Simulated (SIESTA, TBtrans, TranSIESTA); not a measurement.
# 9 atomic layers of Ge(001), Ge-terminated, between Au(100) leads (relaxed at zero bias, lead layers held): electron transport, part 3 of 3

Aim: the current through 9 atomic layers of Ge(001), Ge-terminated, between Au(100) leads (relaxed at zero bias, lead layers held) as the bias grows, with the potential solved under bias. The current runs along the third cell vector; the first and last atoms are layers of the leads.

SIESTA 5.4.2, TranSIESTA 5.4.2 and TBtrans 5.4.2; PBEsol, numerical atomic orbitals (SZP), PseudoDojo norm-conserving files converted to PSML; Green functions with half-infinite leads (the session's first sound run).

So far, transmission at the Fermi level: step 5 (transmission at zero bias) 0.295; step 12 (bias 0.8 V) 0.296; step 15 (case bias reversed, bias -0.2 V) 0.284; step 16 (case bias reversed, bias -0.4 V) 0.275; step 18 (case bias reversed, bias -0.6 V) 0.283.

### 19. Side by side

The runs compared:

```csv
bias (V),"current (A, both spins)"
-0.6,-1.32e-5
-0.4,-8.80e-6
-0.2,-4.39e-6
0.2,4.32e-6
0.4,8.66e-6
0.6,1.31e-5
0.8,1.76e-5
```

The runs together. Transmission against energy, zero at the mean Fermi level:

```csv
energy (eV),-0.6,-0.4,-0.2,0.4,0.6,0.8
-1.000,0.258,0.267,0.281,0.290,0.270,0.257
-0.920,0.266,0.282,0.311,0.297,0.267,0.234
-0.840,0.256,0.272,0.289,0.268,0.263,0.276
-0.800,0.270,0.263,0.273,0.262,0.271,0.278
-0.760,0.268,0.267,0.270,0.269,0.275,0.270
-0.680,0.241,0.240,0.245,0.248,0.246,0.252
-0.600,0.246,0.244,0.232,0.251,0.252,0.247
-0.520,0.232,0.232,0.229,0.239,0.239,0.234
-0.440,0.216,0.213,0.218,0.217,0.225,0.229
-0.360,0.218,0.215,0.217,0.220,0.225,0.233
-0.280,0.236,0.239,0.242,0.244,0.242,0.254
-0.200,0.268,0.263,0.260,0.266,0.270,0.266
-0.120,0.277,0.284,0.278,0.280,0.274,0.267
-0.040,0.277,0.278,0.291,0.270,0.272,0.289
0.000,0.283,0.275,0.284,0.268,0.276,0.296
0.040,0.292,0.277,0.274,0.271,0.284,0.297
0.120,0.298,0.297,0.286,0.291,0.290,0.292
0.200,0.310,0.308,0.313,0.303,0.301,0.301
0.280,0.319,0.304,0.304,0.301,0.318,0.317
0.360,0.315,0.311,0.311,0.314,0.315,0.322
0.440,0.323,0.317,0.318,0.320,0.326,0.323
0.520,0.317,0.332,0.343,0.336,0.326,0.343
0.600,0.333,0.337,0.367,0.344,0.345,0.352
0.680,0.357,0.350,0.362,0.355,0.367,0.370
0.760,0.382,0.389,0.394,0.399,0.394,0.364
0.840,0.394,0.427,0.398,0.428,0.397,0.396
0.920,0.412,0.397,0.430,0.395,0.407,0.440
1.000,0.424,0.433,0.459,0.427,0.431,0.404
```

### 20. Current against voltage, case bias reversed

This step: PBEsol, numerical atomic orbitals (SZP), PseudoDojo norm-conserving files converted to PSML; open system by non-equilibrium Green functions (SIESTA post-processed).

Table of current through one cell, both spins by bias:

```csv
bias (V),self-consistent (μA),from the zero-bias transmission (μA)
0.000,0,0
-0.200,-4.39,-4.41
-0.400,-8.80,-8.78
-0.600,-13.2,-13.1
```

### 21. The junction at zero bias

This step: PBEsol, numerical atomic orbitals (SZP), PseudoDojo norm-conserving files converted to PSML; open system by non-equilibrium Green functions (TranSIESTA 5.4.2).

Changed here: bulk no. Taking the junction's own Hamiltonian in the lead layers tests how bulk-like they are.

The input, DEV.fdf:

```
SystemLabel DEV
NumberOfAtoms 35
NumberOfSpecies 2
%block ChemicalSpeciesLabel
  1 79 Au
  2 32 Ge
%endblock ChemicalSpeciesLabel
LatticeConstant 1.0 Ang
%block LatticeVectors
  4.170000 0.000000 0.000000
  0.000000 4.170000 0.000000
  0.000000 0.000000 39.531663
%endblock LatticeVectors
AtomicCoordinatesFormat Ang
%block AtomicCoordinatesAndAtomicSpecies
  0.000000 0.000000 1.042500 1
  2.085000 2.085000 1.042500 1
  2.085000 0.000000 3.127500 1
  0.000000 2.085000 3.127500 1
  0.000000 0.000000 5.212500 1
  2.085000 2.085000 5.212500 1
  2.085000 0.000000 7.297500 1
  0.000000 2.085000 7.297500 1
  0.000000 0.000000 9.262297 1
  2.085000 2.085000 9.244431 1
  2.085000 -0.000000 11.157032 1
  0.000000 2.085000 11.338548 1
  0.000000 -0.000000 12.893745 2
  2.085000 0.000000 14.403419 2
  2.085000 2.085000 15.844458 2
  -0.000000 2.085000 17.286519 2
  -0.000000 -0.000000 18.722701 2
  2.085000 0.000000 20.161031 2
  2.085000 2.085000 21.610614 2
  -0.000000 2.085000 23.065363 2
  0.000000 0.000000 24.599995 2
  2.085000 0.000000 26.165614 1
  -0.000000 2.085000 26.375645 1
  0.000000 0.000000 28.280258 1
  2.085000 2.085000 28.302265 1
  2.085000 0.000000 30.263246 1
  -0.000000 2.085000 30.262613 1
  0.000000 0.000000 32.234163 1
  2.085000 2.085000 32.234163 1
  2.085000 0.000000 34.319163 1
  0.000000 2.085000 34.319163 1
  0.000000 0.000000 36.404163 1
  2.085000 2.085000 36.404163 1
  2.085000 0.000000 38.489163 1
  0.000000 2.085000 38.489163 1
%endblock AtomicCoordinatesAndAtomicSpecies
XC.Functional GGA
XC.Authors PBEsol
PAO.BasisSize SZP
PAO.EnergyShift 0.01 Ry
PAO.SplitNorm 0.15
Mesh.Cutoff 300 Ry
ElectronicTemperature 300 K
Spin non-polarized
MaxSCFIterations 200
SCF.MustConverge true
SCF.DM.Tolerance 0.002
SCF.H.Tolerance 0.03 eV
TS.SCF.DM.Tolerance 0.0001
TS.SCF.H.Tolerance 2.205e-04 Ry
SCF.Mixer.Method Pulay
SCF.Mixer.Weight 0.05
SCF.Mixer.History 10
WriteMullikenPop 1
%block kgrid.MonkhorstPack
  6 0 0 0.0
  0 6 0 0.0
  0 0 2 0.0
%endblock kgrid.MonkhorstPack
%block TS.Elecs
  Left
  Right
%endblock TS.Elecs
%block TS.Elec.Left
  HS ELEC.TSHS
  chemical-potential Left
  semi-inf-direction -A3
  electrode-position 1
  bulk false
  Eta 0.0001 eV
  Out-of-core true
  tbt.Out-of-core false
%endblock TS.Elec.Left
%block TS.Elec.Right
  HS ELEC.TSHS
  chemical-potential Right
  semi-inf-direction +A3
  electrode-position end -1
  bulk false
  Eta 0.0001 eV
  Out-of-core true
  tbt.Out-of-core false
%endblock TS.Elec.Right
%block TS.ChemPots
  Left
  Right
%endblock TS.ChemPots
%block TS.ChemPot.Left
  mu V/2
  contour.eq
    begin
      C-Left
      T-Left
    end
%endblock TS.ChemPot.Left
%block TS.Contour.C-Left
  part circle
  from -130.0 eV + V/2 to -10 kT + V/2
  points 40
  method g-legendre
%endblock TS.Contour.C-Left
%block TS.Contour.T-Left
  part tail
  from prev to inf
  points 10
  method g-fermi
%endblock TS.Contour.T-Left
%block TS.ChemPot.Right
  mu -V/2
  contour.eq
    begin
      C-Right
      T-Right
    end
%endblock TS.ChemPot.Right
%block TS.Contour.C-Right
  part circle
  from -130.0 eV - V/2 to -10 kT - V/2
  points 40
  method g-legendre
%endblock TS.Contour.C-Right
%block TS.Contour.T-Right
  part tail
  from prev to inf
  points 10
  method g-fermi
%endblock TS.Contour.T-Right
TS.Elecs.Neglect.Principal true
TS.Contours.Eq.Pole 2.5 eV
%block TS.Contours.nEq
  neq
%endblock TS.Contours.nEq
%block TS.Contour.nEq.neq
  part line
  from -|V|/2 - 5 kT to |V|/2 + 5 kT
  delta 0.02 eV
  method mid-rule
%endblock TS.Contour.nEq.neq
Diag.ParallelOverK true
SaveElectrostaticPotential true
DM.UseSaveDM true
SolutionMethod transiesta
TS.Voltage 0 eV
TS.SCF.dQ.Converge false
TS.Contours.nEq.Eta 0.005 eV
```

Run with:

```
> OMP_NUM_THREADS=1 mpirun -n 4 siesta DEV.fdf > main.v0.scf0.out
```

It took 4 min on 4 MPI ranks of Arm Neoverse V2, shared host; peak memory 1.2 GiB.

The run finished with changed settings (bulk = false); it serves as a test.

The cycle met its tolerances with 0.51 electrons too many, so this case is not a sound solution and its transmission is not used. The charge balance is the check that shows it.

Side by side:

```csv
quantity,this run,sound run,difference
excess charge of the open region (e),0.506,0.0895,0.416
```

One result that differs is the excess charge of the open region, 0.506 e against 0.0895 e.

### 22. Transmission at zero bias

This step: PBEsol, numerical atomic orbitals (SZP), PseudoDojo norm-conserving files converted to PSML; open system by non-equilibrium Green functions (TBtrans 5.4.2).

The input, TBT.fdf:

```
TS.Voltage 0 eV
%block TBT.k
  12 0 0 0.0
  0 12 0 0.0
  0 0 1 0.0
%endblock TBT.k
%block TBT.Contour.line
  from -1.02 eV to 1.02 eV
  delta 0.04 eV
  method mid-rule
%endblock TBT.Contour.line
TBT.T.Bulk true
TBT.DOS.Gf true
TBT.T.Eig 0
TBT.Elecs.Eta 0.0001 eV
%include DEV.fdf
```

Run with:

```
> OMP_NUM_THREADS=1 mpirun -n 4 tbtrans TBT.fdf > main.v0.tbt0.out
```

Wall time 2 min (4 MPI ranks); peak memory 0.21 GiB.

The run finished with changed settings (bulk = false); it serves as a test.

The cycle met its tolerances with 0.51 electrons too many, so this case is not a sound solution and its transmission is not used. The charge balance is the check that shows it.

Side by side:

```csv
quantity,this run,sound run,difference
transmission at the Fermi level,0.28608,0.29467,-0.00859
conductance (G₀),0.28754,0.28713,4.0e-4
conductance per area (S/m²),1.281e14,1.279e14,1.8e11
```

### 23. Summary of results

```yaml
conductance_first_run: 0.287 G₀
largest_force_component_left_on_a_free_atom_in_the_relaxation_shown_at_its_settings: 0.0434 eV/Å
current_at_0p8_v_first_run: 17.6 μA
current_at_minus_0p6_v_bias_reversed: -13.2 μA
```

In words: The junction conducts 0.287 G0 at zero bias and carries 17.6 μA at 0.8 V. At ±0.6 V the two polarities carry the same current within 2 %. The junction passes 15 % of what the lead's channels allow. At 0.8 V the self-consistent current is 1.0 times what the zero-bias transmission gives. At 0.6 V, 86 % of the bias drops between the leads' faces. The transverse mesh and the energy step were not refined, so the conductance is not shown to be converged. TranSIESTA warns that the electrodes have fewer than the 20 k-points along the current that it recommends. The barrier is strained to the lead's lattice, with one termination and registry; semilocal functionals give it too small a gap. Spin-orbit coupling is left out. Of the session's 31 records, 11 are not shown: repeated electrode runs and relaxations, cycles of the same form as earlier ones, some side tests of settings, or summaries that rest on unsound runs.

[Logs are printed without paths, hosts, clocks, repeated set-up lines and the standing remarks that a program may print on its own settings, such as how far it seeks lower states.]

[Hosts, paths, dates, database ids (printed as entryN), source tags and the programs' standing remarks are cut or masked in the printed files.]
